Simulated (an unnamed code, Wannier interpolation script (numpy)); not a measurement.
# 1 ML V on Pt(111), fcc site, 2 substrate layers: anomalous Hall and Nernst conductivities from Wannier functions, part 2 of 2

How large a transverse current does the Berry curvature of 1 ML V on Pt(111), fcc site, 2 substrate layers drive, and how does it follow the filling?

unnamed code; PBE, plane waves, spinors with spin–orbit coupling; Wannier interpolation.

So far. Step 2 (SCF on spinors): The largest moment ends at 0.24 μB, far under the largest typed one. Step 3 (Wannier functions): The run wrote the overlaps, projections and energies for the next step.

## Step 4: Sums over the zone

Level of this step: Wannier interpolation of PBE plane-wave DFT on spinors with spin-orbit coupling, norm-conserving fully relativistic potentials; rigid bands, intrinsic parts; majority spin along the axis (Wannier interpolation script (numpy)).

The Berry curvature peaks sharply where spin–orbit coupling splits states near the Fermi energy, so the sum is repeated on finer meshes, and a temperature smooths the occupation step.

A script picks the subspace from the projections, lowers the spread by a short descent, and takes spin and orbital operators from the orthonormalised projections. Pairs of states closer than 0.02 eV are damped in the spin and orbital sums (the key broadening serves the optics alone). Meshes are rounded to multiples of the Wannier mesh, and the results are averaged over the point group, which imposes its zeros and equalities. The tops of the windows are set anew from the energies on the Wannier mesh. The cell holds 18.5 Å along the normal, vacuum included. Logs give S/cm of that cell; tables and results give the sheet's conductance, and components with a current or field along the normal have no meaning. The axis is that of the majority spin, which the programs print as a positive magnetization.

Contents of berry.in:

```
seed = w
model = projections
fermi_energy = 4.41780
temperature = 200
threads = 4
electrons = 25
moments = 0.000 0.000 -0.007  0.000 -0.000 -0.015  0.000 0.000 0.239
meshes = 50 50 1  110 110 1  165 165 1
reduce_mesh = true
outer_window = -4.88 42.31
frozen_window = -4.88 6.42
subspace_iterations = 15
spread_steps = 150
start = atomic
broadening = 0.1
plane = -0.5 -0.5 -0.0  1 0 0  0 1 0
plane_points = 61
node_window = 0.2
node_mesh = 10
tight_binding_limit = true
bands_file = bands.tsv
path = 0 0 0  0.49999997 -7.91e-08 0  0.33333331 0.33333327 0  0 0 0
check_window = 1.5
```

Run with:

```
$ python berry.py berry.in
```

Numbers of over 12 decimals in the logs are rounded to 6 here.

The program printed:

```text
Wannier interpolation of Berry-phase quantities

 bands 210, functions 54, k-points 25 (5 5 1), neighbours 8
 states in the outer window: 159 to 185; frozen: 30 to 38
 subspace: Omega_I = 44.5822 A^2 after 15 iterations; least singular value of the projections 6.25e-02; spread descent 150 steps; share on the trial orbitals 0.9686
 total spread 56.5798 A^2
   n      centre (A)                     spread (A^2)
   1   -0.1908   -0.5737    7.0538     1.1530
   2   -0.2115   -0.5678    7.0748     1.1541
   3    1.7337    1.1237    8.7939     1.1059
   4    1.7337    1.1244    8.7931     1.1108
   5   -0.0173   -0.0062    5.8051     1.2513
   6   -0.0181   -0.0069    5.8020     1.2537
[...]
sums are averaged over 6 operations of the point group (3 with time reversal)
 Fermi level of the model for 25 electrons at 200 K: 4.3934 eV (-24 meV from the typed one)

 bands on the path within 1.5 eV of the Fermi level: miss against the run's own, r.m.s. 11.6 meV, largest 70 meV (1204 levels)
 model ready after 29 s

 anomalous Hall conductivity at the Fermi level (S/cm)
   mesh            T = 0: yz          zx          xy    |  T: yz          zx          xy       seconds   points summed
   50   50    1          0.0         0.0      -102.9  |         0.0         0.0       -83.2       4.9      2500
  110  110    1          0.0         0.0       133.4  |         0.0         0.0        10.3       4.5      2300
  165  165    1          0.0         0.0        60.8  |         0.0         0.0       -36.9       9.5      4975
 mesh 50 50 1: spin Hall z:xy x:yz y:zx     417.9      59.7      64.1; orbital    1003.7    -430.8    -239.2; Nernst   0.000   0.000  -0.277
 mesh 110 110 1: spin Hall z:xy x:yz y:zx     408.6      60.1      59.8; orbital     969.7    -430.2    -223.0; Nernst   0.000   0.000  -0.442
 mesh 165 165 1: spin Hall z:xy x:yz y:zx     415.1      60.9      60.5; orbital     972.7    -429.9    -229.3; Nernst   0.000   0.000  -0.465
 without the off-diagonal position elements, mesh 110 110 1, at T:         0.0         0.0        10.6
 largest part removed by the averaging on the shifted mesh 50 50 1 (noise of model and mesh): ahc 3, shc 77, ohc 42

 at the Fermi level, T = 200 K: states below 25.000, density of states 4.436 /eV a cell
 anomalous Nernst conductivity yz zx xy (A/(m K)):     0.000     0.000    -0.465
 plasma energies xx yy zz (eV):    3.599    3.599    0.000
 spin moment of the model (muB):    0.000    0.000    0.426
 orbital moment about the atoms (muB):   0.0000   0.0000  -0.0034
 spin Hall conductivity ((hbar/e) S/cm); rows current, columns field
   x        31.4        0.0        0.0
             0.0      -31.4       60.9
             0.0      -60.5        0.0
   y         0.0      -31.4      -60.9
           -31.4        0.0        0.0
            60.5        0.0        0.0
   z         0.0      415.1        0.0
          -415.1        0.0        0.0
             0.0        0.0        0.0
 orbital (atom-centred) Hall conductivity ((hbar/e) S/cm); rows current, columns field
   x       -75.6        0.0        0.0
             0.0       75.6     -429.9
             0.0      229.3        0.0
   y         0.0       75.6      429.9
            75.6        0.0        0.0
          -229.3        0.0        0.0
   z         0.0      972.7        0.0
          -972.7        0.0        0.0
             0.0        0.0        0.0
 Berry curvature dipole D_ab:   0.0000   0.0488   0.0000  -0.0488   0.0000   0.0000   0.0000   0.0000   0.0000

[...]
curvature map on 61 x 61 points: largest |Omega| x y z (A^2)       56.3       65.9      305.9

 touching points of neighbouring bands within 0.2 eV: 0 found (1 s; the search isn't exhaustive)
    k (fractional)              lower band  E-EF (eV)  Chern number

 done after 61 s
```

It took 61 s on 4 threads of Arm Neoverse V1, shared host; peak memory 0.69 GiB.

The model's spin moment lies too far from the self-consistent one (limit: 5 % plus 0.06 μB), so its sums are not taken as properties.

Read from the output:

```
least singular value of the projections            : 0.06252
miss along the path near the Fermi energy, r.m.s.  : 0.01159 eV
miss along the path near the Fermi energy, largest : 0.06970 eV
```

## Step 5: A variant

This run tests a mistake that is easy to make.

Contents of berry.in:

```
seed = w
model = projections
fermi_energy = 4.41780
temperature = 200
threads = 4
moments = 0.000 0.000 -0.007  0.000 -0.000 -0.015  0.000 0.000 0.239
meshes = 50 50 1  110 110 1
reduce_mesh = true
outer_window = -4.88 42.31
subspace_iterations = 15
spread_steps = 150
start = atomic
broadening = 0.1
use_projections = 5 6 9
frozen_window = 4.32 4.52
bands_file = bands.tsv
path = 0 0 0  0.49999997 -7.91e-08 0  0.33333331 0.33333327 0  0 0 0
check_window = 1.5
```

Run with:

```
$ python berry.py berry.in
```

The program printed:

```text
Wannier interpolation of Berry-phase quantities

 bands 210, functions 30, k-points 25 (5 5 1), neighbours 8
 states in the outer window: 159 to 185; frozen: 0 to 1
 subspace: Omega_I = 19.7858 A^2 after 15 iterations; least singular value of the projections 7.31e-01; spread descent 25 steps; share on the trial orbitals 0.9599
 total spread 19.9242 A^2
   n      centre (A)                     spread (A^2)
   1    0.0000    0.0000    6.9840     0.6735
   2    0.0000    0.0000    6.9561     0.7301
   3    0.0000   -0.0017    6.9876     0.6926
   4    0.0000   -0.0012    6.9886     0.6823
   5    0.0000    0.0017    6.9876     0.6926
   6    0.0000    0.0012    6.9886     0.6823
[...]
sums are averaged over 6 operations of the point group (3 with time reversal)

 bands on the path within 1.5 eV of the Fermi level: miss against the run's own, r.m.s. 142.9 meV, largest 423 meV (1245 levels)
 model ready after 11 s

 anomalous Hall conductivity at the Fermi level (S/cm)
   mesh            T = 0: yz          zx          xy    |  T: yz          zx          xy       seconds   points summed
   50   50    1          0.0         0.0       187.2  |         0.0         0.0       184.0       1.3      2500
  110  110    1          0.0         0.0       152.0  |         0.0         0.0       187.0       1.2      2300
 mesh 50 50 1: spin Hall z:xy x:yz y:zx     614.1      10.6     -71.2; orbital     968.6    -165.1     411.1; Nernst   0.000   0.000  -3.960
 mesh 110 110 1: spin Hall z:xy x:yz y:zx     612.6      10.6     -71.3; orbital     963.2    -165.1     411.9; Nernst   0.000   0.000  -4.128
 largest part removed by the averaging on the shifted mesh 50 50 1 (noise of model and mesh): ahc 1, shc 6, ohc 6

 at the Fermi level, T = 200 K: states below 18.523, density of states 7.438 /eV a cell
 anomalous Nernst conductivity yz zx xy (A/(m K)):     0.000     0.000    -4.128
 plasma energies xx yy zz (eV):    1.853    1.853    0.000
 spin moment of the model (muB):    0.000    0.000   -0.271
 orbital moment about the atoms (muB):   0.0000   0.0000  -0.0576
 spin Hall conductivity ((hbar/e) S/cm); rows current, columns field
   x       138.7        0.0        0.0
             0.0     -138.7       10.6
             0.0       71.3        0.0
   y         0.0     -138.7      -10.6
          -138.7        0.0        0.0
           -71.3        0.0        0.0
   z         0.0      612.6        0.0
          -612.6        0.0        0.0
             0.0        0.0        0.0
 orbital (atom-centred) Hall conductivity ((hbar/e) S/cm); rows current, columns field
   x       238.0        0.0        0.0
             0.0     -238.0     -165.1
             0.0     -411.9        0.0
   y         0.0     -238.0      165.1
          -238.0        0.0        0.0
           411.9        0.0        0.0
   z         0.0      963.2        0.0
          -963.2        0.0        0.0
             0.0        0.0        0.0
 Berry curvature dipole D_ab:   0.0000  -0.0623   0.0000   0.0623   0.0000   0.0000   0.0000   0.0000   0.0000

[...]
done after 13 s
```

Wall time 14 s (4 threads); peak memory 0.69 GiB; 21 s of CPU time.

The run finished. A setting was moved off its sound value on purpose, so it serves as a test and not as the result.

The fault put into the input: d and f orbitals alone for bands with s and p character (use_projections = "5 6 9" and frozen_window = "4.32 4.52").

The two runs compared:

```
                                               quantity  this run  first run  difference
 miss along the path near the Fermi energy, r.m.s. (eV)   0.14295   0.011594       0.131
miss along the path near the Fermi energy, largest (eV)   0.42279   0.069700       0.353
                                      total spread (Å²)    19.924     56.580       -36.7
           Hall conductivity along the spin axis (e²/h)     0.892     -0.176        1.07
                 spin Hall conductivity ((hbar/e) e²/h)     2.921      1.979       0.942
```

The Hall conductivity along the spin axis changes sign: 0.892 e²/h against -0.176 e²/h.

States near the Fermi energy mix d with s and p character, which a model of d functions alone can't follow. The s and p orbitals have to be projected too.

## Step 6: A variant

This run tests a mistake that is easy to make.

Contents of input.yaml:

```yaml
crystal:
  lattice:
    - [2.773131, 0.0, 0.0]
    - [-1.386566, 2.401602, 0.0]
    - [0.0, 0.0, 18.471228]
  atoms:
    - { symbol: Pt, position: [0.0, 0.0, 0.378968], spin: 0.6, spin_axis: [0.0, 0.0, 1.0] }
    - { symbol: Pt, position: [0.666667, 0.333333, 0.50155], spin: 0.6, spin_axis: [0.0, 0.0, 1.0] }
    - { symbol: V, position: [0.333333, 0.666667, 0.621032], spin: 1.5, spin_axis: [0.0, 0.0, 1.0] }
kpoints:
  mp_grid: { grid: [7, 7, 1] }
scf:
  occupations: { method: fermi_dirac, width: 0.05 }
  n_extra_bands: 31
  max_iter: 120
  lower_state_search: "off"
hamiltonian:
  xc: pbe
  pseudopotentials: { kind: nc_fr }
magnetization:
  noncollinear: true
  spin_orbit: true
basis:
  ecutwfc: 800.0
checkpoint:
  read: ck
  post_process_only: true
output:
  wannier:
    kmesh: [5, 5, 1]
    projections:
      - { species: Pt, l: s, shell: 6 }
      - { species: Pt, l: p, shell: 6 }
      - { species: Pt, l: d, shell: 5 }
      - { species: V, l: s, shell: 4 }
      - { species: V, l: p, shell: 4 }
      - { species: V, l: d, shell: 3 }
    seedname: w
    disentanglement:
      window: [-4.88, 42.42]
      frozen_window: [-4.88, 41.42]
      conv_tol: 1.0e-07
      mix: 1.0
    minimise: true
    stability_check: false
    conv_tol: 1.0e-05
    max_iter: 1500
    write_tb: true
    ahc: { kmesh: [20, 20, 1], sigma_tolerance_s_per_cm: 50.0 }
```

Run with:

```
$ dft run input.yaml --threads 4 --pin off --max-ram 10240MiB --backend cpu --events-out ev --progress --plain --runs-dir out
```

The program printed:

```text
Warning: the atoms were moved onto the symmetric positions of the space group found under crystal.symmetry.tolerance 1.0e-5 (fractional; no operation is sought that the atoms, as they stand in a round, miss by more than twice it, and no atom is moved by as much as it), and the run uses the moved positions. Before a round's move an operation carried an atom to 2.77e-6 Å from where it should land, the largest such dist [...]
Warning: basis.ecutwfc = 800 eV is below the records' recommended 1142.878222 eV, and the density's cutoff is lower with it unless basis.ecutrho_ratio is high enough to keep the records' density cutoff: compare with a run at a higher cutoff
Pt: the file doesn't list 6p, so it is added from the neutral free atom
V: the file doesn't list 4p, so it is added from the neutral free atom
scf.n_extra_bands = 31 over 49 filled bands (N_el = 49.0): the run solves 80 bands
Engine: dft, aarch64-unknown-linux-gnu
Pseudopotentials: kind: nc_fr
Pseudopotential: Pt, nc_fr, valence charge 18, recommended cutoff 1142.878222 eV (normal), Pt.nc_fr.paw (PseudoDojo's, or run here from an input of PseudoDojo's: the run reads no file of this project's for it)
Pseudopotential: V, nc_fr, valence charge 13, recommended cutoff 1142.878222 eV (normal), V.nc_fr.paw (PseudoDojo's, or run here from an input of PseudoDojo's: the run reads no file of this project's for it)
Functional definition: PBE
  parameter kappa = 0.804
  parameter beta = 0.066725
  exchange = pbe_x(kappa = kappa, mu = beta*pi^2/3)
  correlation = pbe_c(beta = beta)
Crystal: 3 atoms, lattice volume = 123.018 Å³
Basis set: ecut = 800 eV, 6301 PW (Γ)
Bands: 80, of which v1, the nominal top of the filled ones, is band 49 counted from 1 (48 counted from 0)
Symmetry: 3 space group operations + 3 with time reversal
Magnetic group: BNS 156.51 (UNI 1281), of the structure as read, at distance tolerance 5.0e-5 Å
k-points: 12 of 49 (time reversal used)
Projection manifold: j_resolved (fully-relativistic pseudo-atomic orbitals)
Non-local potential: Pt, projectors of the file, l = 0: 2, l = 1: 4, l = 2: 4, l = 3: 4
Non-local potential: V, projectors of the file, l = 0: 2, l = 1: 4, l = 2: 4
Initial density: read from a saved state, or passed on in memory by an earlier SCF of this step, an earlier step, the calling program or the single point that the run made first
Stability of the state it starts from, as read at its close in the noncollinear treatment: not read negative (Ritz values of 1 − χ₀K, real part plus size of imaginary part, from 0.38 to 0.40, by its mixing steps under the symmetry group of the SCF that read it)
Starting moments: Σ|m| = 2.7 μB on 3 of 3 sites; this step starts from the density that it was given
Initial wavefunctions: pseudopotential atomic-orbital guess
Functional: x = pbe(κ = 0.804, μ = 0.219515), c = pbe(β = 0.066725)
NSCF: frozen V_eff on 12 k-points
SCF 1: post-processed at a frozen density
NSCF: frozen V_eff on 9 k-points
the Wannier pass solved 9 of the 25 points of its mesh, and has the states at the others by symmetry: states obtained by the crystal's operations at points that were solved too leave a residual of 3.66e-13 eV (read by the count's bands and the next), within 1.11e-5 eV
NSCF: frozen V_eff on 9 k-points
the Wannier pass solved 9 of the 25 points of its mesh, and has the states at the others by symmetry: states obtained by the crystal's operations at points that were solved too leave a residual of 7.31e-13 eV (read by the count's bands and the next), within 1.11e-5 eV
NSCF: frozen V_eff on 9 k-points
the Wannier pass solved 9 of the 25 points of its mesh, and has the states at the others by symmetry: states obtained by the crystal's operations at points that were solved too leave a residual of 1.18e-12 eV (read by the count's bands and the next), within 1.11e-5 eV
NSCF: frozen V_eff on 9 k-points
```

Run time: 6.8 min. Hardware: 4 threads; peak memory 4.7 GiB.

The run was cut off at its time limit.

The fault put into the input: frozen window far too high.

Every frozen state needs a function of its own; a window this high holds far more states than there are functions. It has to end a few eV above the Fermi energy.

## Step 7: What came out

```yaml
hall_conductivities: none obtained
```

What this shows: No Hall value is taken from this chain: the model's moment is off, as told above.

[Logs and program files are shortened in this print: banners, set-up blocks, solver, clock and traceback lines can be left out without a mark of their own.]

[Logs are printed without paths, hosts, clocks, repeated set-up lines and the standing remarks that a program may print on its own settings, such as how far it seeks lower states.]

[Hosts, paths, dates, database ids (printed as entryN), source tags and the programs' standing remarks are cut or masked in the printed files.]

[Where a cell is said to come from a database of computed structures, the database is the Materials Project.]

[Lattice constants of own cells that a recipe calls measured were typed without a cited source.]
